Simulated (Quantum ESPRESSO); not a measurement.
# Evanescent states of BaF2, fluorite type, lattice constant set to 6.185 Å, part 2 of 3

How good a tunnel barrier is BaF2, fluorite type, lattice constant set to 6.185 Å?

Quantum ESPRESSO 7.5; plane-wave DFT, LDA, PseudoDojo norm-conserving pseudopotentials.

So far. Step 2 (Ground state): The run needed 9 iterations to bring the estimated error under 1e-09 Ry.

### 3. Complex band structure

Level of this step: complex band structure by pwcond; plane-wave DFT, LDA, PseudoDojo norm-conserving pseudopotentials (Quantum ESPRESSO).

ikind = 0 solves one period of the crystal for all kz, real and complex, at each energy and k across. ewind and epsproj trim the two-dimensional plane-wave basis; nz1 sets the subslabs.

Input file cbs.in:

```
&inputcond
  outdir = './out'
  prefixl = 'scf'
  band_file = 'cbs'
  ikind = 0
  ewind = 4.0
  epsproj = 1e-05
  nz1 = 7
  energy0 = 9.9
  denergy = -0.3
/
4
  0.00000000 0.00000000 1.00000000
  0.50000000 0.00000000 1.00000000
  0.50000000 0.50000000 1.00000000
  0.25000000 0.00000000 1.00000000
41
```

Started as:

```
OMP_NUM_THREADS=1 mpirun -n 2 pwcond.x -in cbs.in > cbs.out
```

Log:

```text
[banner, memory and clock lines left out]
Program PWCOND v.7.5 starts

          URL

     ./out/scf.save/

     IMPORTANT: XC functional enforced from input :
     Exchange-correlation= PW
                           (   1   4   0   0   0   0   0)
     Any further DFT definition will be discarded
     Please, verify this is what you really want

     Reading collected, re-writing distributed wavefunctions

===== INPUT FILE containing the left lead =====

     GEOMETRY:

     lattice parameter (alat)  =       8.2646  a.u.
     the volume                =     798.3360 (a.u.)^3
     the cross section         =      68.3042 (a.u.)^2
     l of the unit cell        =       1.4142 (alat)
     number of atoms/cell      =            6
     number of atomic types    =            2

     crystal axes: (cart. coord. in units of alat)
               a(1) = (  1.0000  0.0000  0.0000 )
               a(2) = (  0.0000  1.0000  0.0000 )
               a(3) = (  0.0000  0.0000  1.4142 )

   Cartesian axes

     site n.     atom                  positions (alat units)
          1        Ba     tau(  1)=(  0.0000  0.0000  1.4142  )
          2        F      tau(  2)=(  0.5000  0.0000  0.3536  )
          3        F      tau(  3)=(  0.0000  0.5000  0.3536  )
          4        Ba     tau(  4)=(  0.5000  0.5000  0.7071  )
          5        F      tau(  5)=(  0.5000  0.0000  1.0607  )
          6        F      tau(  6)=(  0.0000  0.5000  1.0607  )

     nr1s                      =           45
     nr2s                      =           45
     nr3s                      =           64
     nr1sx                     =           45
     nr2sx                     =           45
     nr3sx                     =           64
     nr1                       =           45
     nr2                       =           45
     nr3                       =           64
     nr1x                      =           45
     nr2x                      =           45
     nr3x                      =           64

 _______________________________
  Radii of nonlocal spheres:

     type       ibeta     ang. mom.          radius (alat units)
       Ba         1         0                    0.2553
       Ba         2         0                    0.2589
       Ba         3         1                    0.2299
       Ba         4         1                    0.2335
       Ba         5         2                    0.2614
       Ba         6         2                    0.2650
       F          1         0                    0.1561
       F          2         0                    0.1573
       F          3         1                    0.1742
       F          4         1                    0.1767
       F          5         2                    0.1948
----- General information -----

----- Complex band structure calculation -----

     nrx                       =           45
     nry                       =           45
     nz1                       =            7

     energy0               =         9.9E+00
     denergy               =        -3.0E-01
     nenergy               =         41
     ecut2d                =         7.2E+01
     ewind                 =         4.0E+00
     epsproj               =         1.0E-05

     number of k_|| points=    4
                       cryst. coord.
        k(    1) = (   0.0000000   0.0000000), wk =   0.2500000
        k(    2) = (   0.5000000   0.0000000), wk =   0.2500000
        k(    3) = (   0.5000000   0.5000000), wk =   0.2500000
        k(    4) = (   0.2500000   0.0000000), wk =   0.2500000
----- Information about left lead -----

     nocros                   =           18
     noins                    =           70
     norb                     =          106
     norbf                    =          106
     nrz                      =           64

      iorb      type   ibeta   ang. mom.   m       position (alat)
        1        1       1        0        1   taunew(   1)=(  0.0000  0.0000  0.0000)
        2        1       2        0        1   taunew(   2)=(  0.0000  0.0000  0.0000)
        3        1       3        1        1   taunew(   3)=(  0.0000  0.0000  0.0000)
        4        1       3        1        2   taunew(   4)=(  0.0000  0.0000  0.0000)
        5        1       3        1        3   taunew(   5)=(  0.0000  0.0000  0.0000)
        6        1       4        1        1   taunew(   6)=(  0.0000  0.0000  0.0000)
        7        1       4        1        2   taunew(   7)=(  0.0000  0.0000  0.0000)
        8        1       4        1        3   taunew(   8)=(  0.0000  0.0000  0.0000)
        9        1       5        2        1   taunew(   9)=(  0.0000  0.0000  0.0000)
       10        1       5        2        2   taunew(  10)=(  0.0000  0.0000  0.0000)
       11        1       5        2        3   taunew(  11)=(  0.0000  0.0000  0.0000)
       12        1       5        2        4   taunew(  12)=(  0.0000  0.0000  0.0000)
       13        1       5        2        5   taunew(  13)=(  0.0000  0.0000  0.0000)
       14        1       6        2        1   taunew(  14)=(  0.0000  0.0000  0.0000)
       15        1       6        2        2   taunew(  15)=(  0.0000  0.0000  0.0000)
       16        1       6        2        3   taunew(  16)=(  0.0000  0.0000  0.0000)
       17        1       6        2        4   taunew(  17)=(  0.0000  0.0000  0.0000)
       18        1       6        2        5   taunew(  18)=(  0.0000  0.0000  0.0000)
       19        2       1        0        1   taunew(  19)=(  0.5000  0.0000  0.3536)
       20        2       2        0        1   taunew(  20)=(  0.5000  0.0000  0.3536)
       21        2       3        1        1   taunew(  21)=(  0.5000  0.0000  0.3536)
       22        2       3        1        2   taunew(  22)=(  0.5000  0.0000  0.3536)
       23        2       3        1        3   taunew(  23)=(  0.5000  0.0000  0.3536)
       24        2       4        1        1   taunew(  24)=(  0.5000  0.0000  0.3536)
       25        2       4        1        2   taunew(  25)=(  0.5000  0.0000  0.3536)
       26        2       4        1        3   taunew(  26)=(  0.5000  0.0000  0.3536)
       27        2       5        2        1   taunew(  27)=(  0.5000  0.0000  0.3536)
       28        2       5        2        2   taunew(  28)=(  0.5000  0.0000  0.3536)
       29        2       5        2        3   taunew(  29)=(  0.5000  0.0000  0.3536)
       30        2       5        2        4   taunew(  30)=(  0.5000  0.0000  0.3536)
       31        2       5        2        5   taunew(  31)=(  0.5000  0.0000  0.3536)
       32        2       1        0        1   taunew(  32)=(  0.0000  0.5000  0.3536)
       33        2       2        0        1   taunew(  33)=(  0.0000  0.5000  0.3536)
       34        2       3        1        1   taunew(  34)=(  0.0000  0.5000  0.3536)
       35        2       3        1        2   taunew(  35)=(  0.0000  0.5000  0.3536)
       36        2       3        1        3   taunew(  36)=(  0.0000  0.5000  0.3536)
       37        2       4        1        1   taunew(  37)=(  0.0000  0.5000  0.3536)
       38        2       4        1        2   taunew(  38)=(  0.0000  0.5000  0.3536)
       39        2       4        1        3   taunew(  39)=(  0.0000  0.5000  0.3536)
       40        2       5        2        1   taunew(  40)=(  0.0000  0.5000  0.3536)
       41        2       5        2        2   taunew(  41)=(  0.0000  0.5000  0.3536)
       42        2       5        2        3   taunew(  42)=(  0.0000  0.5000  0.3536)
       43        2       5        2        4   taunew(  43)=(  0.0000  0.5000  0.3536)
       44        2       5        2        5   taunew(  44)=(  0.0000  0.5000  0.3536)
       45        1       1        0        1   taunew(  45)=(  0.5000  0.5000  0.7071)
       46        1       2        0        1   taunew(  46)=(  0.5000  0.5000  0.7071)
       47        1       3        1        1   taunew(  47)=(  0.5000  0.5000  0.7071)
       48        1       3        1        2   taunew(  48)=(  0.5000  0.5000  0.7071)
       49        1       3        1        3   taunew(  49)=(  0.5000  0.5000  0.7071)
       50        1       4        1        1   taunew(  50)=(  0.5000  0.5000  0.7071)
       51        1       4        1        2   taunew(  51)=(  0.5000  0.5000  0.7071)
       52        1       4        1        3   taunew(  52)=(  0.5000  0.5000  0.7071)
       53        1       5        2        1   taunew(  53)=(  0.5000  0.5000  0.7071)
       54        1       5        2        2   taunew(  54)=(  0.5000  0.5000  0.7071)
       55        1       5        2        3   taunew(  55)=(  0.5000  0.5000  0.7071)
       56        1       5        2        4   taunew(  56)=(  0.5000  0.5000  0.7071)
       57        1       5        2        5   taunew(  57)=(  0.5000  0.5000  0.7071)
       58        1       6        2        1   taunew(  58)=(  0.5000  0.5000  0.7071)
       59        1       6        2        2   taunew(  59)=(  0.5000  0.5000  0.7071)
       60        1       6        2        3   taunew(  60)=(  0.5000  0.5000  0.7071)
       61        1       6        2        4   taunew(  61)=(  0.5000  0.5000  0.7071)
       62        1       6        2        5   taunew(  62)=(  0.5000  0.5000  0.7071)
       63        2       1        0        1   taunew(  63)=(  0.5000  0.0000  1.0607)
       64        2       2        0        1   taunew(  64)=(  0.5000  0.0000  1.0607)
       65        2       3        1        1   taunew(  65)=(  0.5000  0.0000  1.0607)
       66        2       3        1        2   taunew(  66)=(  0.5000  0.0000  1.0607)
       67        2       3        1        3   taunew(  67)=(  0.5000  0.0000  1.0607)
       68        2       4        1        1   taunew(  68)=(  0.5000  0.0000  1.0607)
       69        2       4        1        2   taunew(  69)=(  0.5000  0.0000  1.0607)
       70        2       4        1        3   taunew(  70)=(  0.5000  0.0000  1.0607)
       71        2       5        2        1   taunew(  71)=(  0.5000  0.0000  1.0607)
       72        2       5        2        2   taunew(  72)=(  0.5000  0.0000  1.0607)
       73        2       5        2        3   taunew(  73)=(  0.5000  0.0000  1.0607)
       74        2       5        2        4   taunew(  74)=(  0.5000  0.0000  1.0607)
       75        2       5        2        5   taunew(  75)=(  0.5000  0.0000  1.0607)
       76        2       1        0        1   taunew(  76)=(  0.0000  0.5000  1.0607)
       77        2       2        0        1   taunew(  77)=(  0.0000  0.5000  1.0607)
       78        2       3        1        1   taunew(  78)=(  0.0000  0.5000  1.0607)
       79        2       3        1        2   taunew(  79)=(  0.0000  0.5000  1.0607)
       80        2       3        1        3   taunew(  80)=(  0.0000  0.5000  1.0607)
       81        2       4        1        1   taunew(  81)=(  0.0000  0.5000  1.0607)
       82        2       4        1        2   taunew(  82)=(  0.0000  0.5000  1.0607)
       83        2       4        1        3   taunew(  83)=(  0.0000  0.5000  1.0607)
       84        2       5        2        1   taunew(  84)=(  0.0000  0.5000  1.0607)
       85        2       5        2        2   taunew(  85)=(  0.0000  0.5000  1.0607)
       86        2       5        2        3   taunew(  86)=(  0.0000  0.5000  1.0607)
       87        2       5        2        4   taunew(  87)=(  0.0000  0.5000  1.0607)
       88        2       5        2        5   taunew(  88)=(  0.0000  0.5000  1.0607)
       89        1       1        0        1   taunew(  89)=(  0.0000  0.0000  1.4142)
       90        1       2        0        1   taunew(  90)=(  0.0000  0.0000  1.4142)
       91        1       3        1        1   taunew(  91)=(  0.0000  0.0000  1.4142)
       92        1       3        1        2   taunew(  92)=(  0.0000  0.0000  1.4142)
       93        1       3        1        3   taunew(  93)=(  0.0000  0.0000  1.4142)
       94        1       4        1        1   taunew(  94)=(  0.0000  0.0000  1.4142)
       95        1       4        1        2   taunew(  95)=(  0.0000  0.0000  1.4142)
       96        1       4        1        3   taunew(  96)=(  0.0000  0.0000  1.4142)
       97        1       5        2        1   taunew(  97)=(  0.0000  0.0000  1.4142)
       98        1       5        2        2   taunew(  98)=(  0.0000  0.0000  1.4142)
       99        1       5        2        3   taunew(  99)=(  0.0000  0.0000  1.4142)
      100        1       5        2        4   taunew( 100)=(  0.0000  0.0000  1.4142)
      101        1       5        2        5   taunew( 101)=(  0.0000  0.0000  1.4142)
      102        1       6        2        1   taunew( 102)=(  0.0000  0.0000  1.4142)
      103        1       6        2        2   taunew( 103)=(  0.0000  0.0000  1.4142)
      104        1       6        2        3   taunew( 104)=(  0.0000  0.0000  1.4142)
      105        1       6        2        4   taunew( 105)=(  0.0000  0.0000  1.4142)
      106        1       6        2        5   taunew( 106)=(  0.0000  0.0000  1.4142)
 ngper, shell number =          385          53
 ngper, n2d =          385         385
---  E-Ef =    9.9000000  k =    0.0000000   0.0000000
---  ie =          1  ik =          1
 Nchannels of the left tip =            3
 Right moving states:
   k1(2pi/a)   k2(2pi/a)   E-Ef (eV)
  -0.3664848  -0.0000000   9.9000000
   0.4113307   0.0000000   9.9000000
  -0.4674405  -0.0000000   9.9000000
 Left moving states:
   k1(2pi/a)   k2(2pi/a)   E-Ef (eV)
   0.3664848  -0.0000000   9.9000000
  -0.4113307   0.0000000   9.9000000
   0.4674405  -0.0000000   9.9000000

---  E-Ef =    9.6000000  k =    0.0000000   0.0000000
---  ie =          2  ik =          1
 Nchannels of the left tip =            3
 Right moving states:
   k1(2pi/a)   k2(2pi/a)   E-Ef (eV)
   0.3264665   0.0000000   9.6000000
   0.3989923   0.0000000   9.6000000
  -0.4070563  -0.0000000   9.6000000
 Left moving states:
   k1(2pi/a)   k2(2pi/a)   E-Ef (eV)
  -0.3264665   0.0000000   9.6000000
  -0.3989923   0.0000000   9.6000000
   0.4070563  -0.0000000   9.6000000
[... further energies and points left out ...]
---  E-Ef =   -1.8000000  k =    0.2500000   0.0000000
---  ie =         40  ik =          4
 Nchannels of the left tip =            0
 Right moving states:
   k1(2pi/a)   k2(2pi/a)   E-Ef (eV)
 Left moving states:
   k1(2pi/a)   k2(2pi/a)   E-Ef (eV)

---  E-Ef =   -2.1000000  k =    0.2500000   0.0000000
---  ie =         41  ik =          4
 Nchannels of the left tip =            0
 Right moving states:
   k1(2pi/a)   k2(2pi/a)   E-Ef (eV)
 Left moving states:
   k1(2pi/a)   k2(2pi/a)   E-Ef (eV)

Note: The following floating-point exceptions are signalling: IEEE_UNDERFLOW_FLAG IEEE_DENORMAL
Note: The following floating-point exceptions are signalling: IEEE_UNDERFLOW_FLAG IEEE_DENORMAL
```

Run time: 53 min. Hardware: 2 MPI ranks of Intel Xeon Platinum 8488C (Sapphire Rapids), shared host; peak memory 0.5 GiB.

Read from the output:

```
peak of the smallest κ at the zone centre : 0.505 Å⁻¹
energy of the peak at the zone centre     : 2.7 eV
peak of the smallest κ at (1/2, 0)        : 0.842 Å⁻¹
peak of the smallest κ at (1/2, 1/2)      : 0.917 Å⁻¹
peak of the smallest κ at (1/4, 0)        : 0.619 Å⁻¹
```

K across = (0, 0) in the cell's reciprocal vectors; values within 0.0025 1/Å of each other count once, columns are sorted by size at each energy, a dash where no further value was kept. Im kz of the slowest decaying states against energy, zero at the highest filled level of the SCF mesh:

```csv
energy (eV),decay 1 (Å⁻¹),decay 2 (Å⁻¹),decay 3 (Å⁻¹)
-2.10,0.397,0.421,0.489
-1.50,0.924,1.07,1.09
-0.90,0.786,1.05,1.07
-0.30,0.512,1.03,1.05
0.00,0.14,0.19,0.228
0.30,0.275,0.313,0.511
0.90,0.399,0.439,0.71
1.20,0.435,0.479,0.77
1.80,0.481,0.535,0.857
2.40,0.502,0.571,0.899
3.00,0.504,0.592,0.853
3.60,0.49,0.602,0.802
4.20,0.46,0.602,0.744
4.80,0.413,0.595,0.676
5.40,0.343,0.578,0.595
6.00,0.234,0.491,0.553
6.60,0.338,0.517,0.77
6.90,0.208,0.494,0.757
7.50,0.436,0.728,0.756
8.10,0.138,0.353,0.613
8.70,0.094,0.211,0.415
9.30,0.186,0.586,1.15
9.90,0.468,1.11,1.25
```

K across = (0, 0) in the cell's reciprocal vectors. Table of Re kz of states that move upwards by energy, zero at the highest filled level of the SCF mesh:

```csv
energy (eV),channel 1 (Å⁻¹),channel 2 (Å⁻¹),channel 3 (Å⁻¹),channel 4 (Å⁻¹)
-2.10,-,-,-,-
-1.50,0.132,0.165,0.165,0.179
-0.90,-0.504,-0.499,-0.369,-0.369
-0.30,-0.223,-0.197,0.0372,0.0372
0.00,-,-,-,-
0.30,-,-,-,-
0.90,-,-,-,-
1.50,-,-,-,-
2.10,-,-,-,-
2.70,-,-,-,-
3.30,-,-,-,-
3.90,-,-,-,-
4.50,-,-,-,-
5.10,-,-,-,-
5.70,-,-,-,-
6.30,-,-,-,-
6.90,0.243,-,-,-
7.50,0.374,0.412,-,-
8.10,-,-,-,-
8.70,-,-,-,-
9.30,-0.461,0.215,0.230,-
9.90,-0.475,-0.372,0.418,-
```

K across = (1/2, 0) in the cell's reciprocal vectors; values within 0.0025 1/Å of each other count once, columns are sorted by size at each energy, a dash where no further value was kept. Im kz of the slowest decaying states against energy, zero at the highest filled level of the SCF mesh:

```csv
energy (eV),decay 1 (Å⁻¹),decay 2 (Å⁻¹),decay 3 (Å⁻¹)
-2.10,0.629,0.687,0.703
-1.80,0.554,0.599,0.639
-1.20,0.209,0.222,0.427
-0.90,0.127,0.195,1.26
-0.30,0.205,1.21,1.65
0.00,0.332,0.48,1.18
0.30,0.41,0.496,0.615
0.90,0.623,0.662,0.782
1.20,0.685,0.716,0.841
1.50,0.732,0.76,0.889
2.10,0.797,0.828,0.962
2.40,0.819,0.856,0.99
3.00,0.841,0.902,1.01
3.30,0.842,0.921,0.997
3.60,0.834,0.939,0.99
4.20,0.796,0.972,0.986
4.50,0.77,0.987,1.01
4.80,0.74,0.989,0.993
5.40,0.672,0.943,0.993
5.70,0.633,0.912,0.993
6.30,0.546,0.841,0.991
6.60,0.497,0.8,0.988
6.90,0.44,0.756,0.983
7.50,0.295,0.655,0.97
7.80,0.179,0.596,0.961
8.10,0.528,0.951,0.984
8.70,0.339,0.826,0.925
9.00,0.148,0.67,0.91
9.60,0.113,0.873,0.909
9.90,0.166,0.851,0.924
```

K across = (1/2, 1/2) in the cell's reciprocal vectors; values within 0.0025 1/Å of each other count once, columns are sorted by size at each energy, a dash where no further value was kept. Table of Im kz of the slowest decaying states by energy, zero at the highest filled level of the SCF mesh:

```csv
energy (eV),decay 1 (Å⁻¹),decay 2 (Å⁻¹),decay 3 (Å⁻¹)
-2.10,0.417,1.07,1.28
-1.80,0.282,0.288,1.04
-1.20,0.11,0.118,0.944
-0.90,0.182,0.87,0.876
-0.30,0.063,0.095,0.127
0.00,0.352,0.358,0.495
0.30,0.472,0.476,0.757
0.90,0.622,0.625,0.923
1.20,0.678,0.942,1.03
1.50,0.725,0.728,0.956
2.10,0.804,0.807,0.976
2.40,0.837,0.983,1.14
3.00,0.89,0.992,1.18
3.30,0.908,0.994,1.14
3.60,0.917,0.996,1.11
4.20,0.893,0.997,1.09
4.50,0.859,0.996,1.09
4.80,0.817,0.994,1.10
5.40,0.715,0.989,1.06
5.70,0.655,0.986,1.01
6.30,0.508,0.89,0.977
6.60,0.409,0.836,0.972
6.90,0.257,0.78,0.966
7.50,0.178,0.658,0.953
7.80,0.263,0.588,0.945
8.10,0.29,0.508,0.937
8.70,0.282,0.29,0.919
9.00,0.256,0.909,0.976
9.60,0.143,0.887,0.943
9.90,0.875,0.924,1.01
```

K across = (1/4, 0) in the cell's reciprocal vectors; values within 0.0025 1/Å of each other count once, columns are sorted by size at each energy, a dash where no further value was kept. Table of Im kz of the slowest decaying states by energy, zero at the highest filled level of the SCF mesh:

```csv
energy (eV),decay 1 (Å⁻¹),decay 2 (Å⁻¹),decay 3 (Å⁻¹)
-2.10,0.519,0.546,0.719
-1.80,0.415,0.447,0.626
-1.50,0.255,0.285,0.339
-1.20,0.086,0.629,0.687
-0.90,0.59,0.593,1.02
-0.60,0.432,0.514,1.00
-0.30,0.166,0.169,0.32
0.00,0.125,0.299,0.309
0.30,0.316,0.445,0.502
0.60,0.404,0.521,0.609
0.90,0.463,0.571,0.683
1.20,0.507,0.605,0.74
1.50,0.54,0.63,0.787
1.80,0.566,0.648,0.82
2.10,0.585,0.662,0.846
2.40,0.6,0.672,0.867
2.70,0.61,0.679,0.886
3.00,0.617,0.683,0.903
3.30,0.619,0.684,0.919
3.60,0.618,0.683,0.916
4.20,0.604,0.671,0.877
4.50,0.591,0.66,0.859
4.80,0.573,0.645,0.841
5.10,0.55,0.625,0.817
5.40,0.523,0.598,0.78
5.70,0.49,0.564,0.748
6.00,0.451,0.521,0.719
6.30,0.404,0.469,0.693
6.60,0.345,0.404,0.667
6.90,0.269,0.319,0.64
7.20,0.148,0.187,0.612
7.50,0.58,0.69,0.812
8.10,0.057,0.504,0.644
8.40,0.131,0.454,0.548
8.70,0.133,0.39,0.407
9.00,0.049,0.124,0.301
9.30,0.123,0.165,0.439
9.60,0.076,0.408,0.899
9.90,0.105,0.462,0.835
```

The program's own clock; routines nest. Time by routine:

```csv
routine,wall time (s),calls
PWCOND,3153,1
scatter_forw,1709,164
compbs,1410,164
compbs_2,1370,164
local,33.45,4
init,0.65,1
poten,0.24,1
```

[end of part 2 of 3]

[Logs are printed without paths, hosts, clocks, repeated set-up lines and the standing remarks that a program may print on its own settings, such as how far it seeks lower states.]

[Hosts, paths, dates, database ids (printed as entryN), source tags and the programs' standing remarks are cut or masked in the printed files.]

[Maps of the electrostatic potential energy from the unnamed code leave out the sawtooth potential of an applied field or a dipole correction, so their vacuum need not be flat; planar profiles and work functions include it.]
